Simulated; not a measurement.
Records of electronic-structure calculations.

```json
{"subject": "RuS, from a guessed structure to a relaxed one", "lattice_ang": [[6.1089, 0.0, 0.0], [-3.0544, 5.2904, 0.0], [0.0, 0.0, 2.9112]], "atoms": [["Ru", 0.0, 1.0, 0.0], ["Ru", 0.3333, 0.6667, 0.5], ["Ru", 0.6667, 0.3333, 0.5], ["S", 0.0, 0.3599, 0.0], ["S", 0.3599, 1.0, 0.0], ["S", 0.6401, 0.6401, 0.0]], "method": "DFT, r2SCAN, plane-wave PAW, files of the set soft_1, scalar-relativistic, no spin, cell and ions relaxed at zero pressure; PAW set soft_1", "program": "unnamed code", "settings": "cutoff 500 eV, 5×5×8 k-mesh, Fermi-Dirac occupations, smearing width 0.05 eV, PAW set soft 1", "cost": "1 run, 33 s in all on 4 threads of AMD EPYC 7R32 (Zen 2), shared host (the runs of this entry)", "notes": "The runs have no spin, and magnetism wasn’t tested.", "results": {"space_group_relaxed": "P-62m", "conventional_cell": "a = 6.109, b = 6.109, c = 2.911 Å; α = 90.0°, β = 90.0°, γ = 120.0°", "volume_per_atom": "15.68 Å³ (guess 17.70)"}}
```

[Logs are printed without paths, hosts, clocks, repeated set-up lines and the standing remarks that a program may print on its own settings, such as how far it seeks lower states.]

[Hosts, paths, dates, database ids (printed as entryN), source tags and the programs' standing remarks are cut or masked in the printed files.]
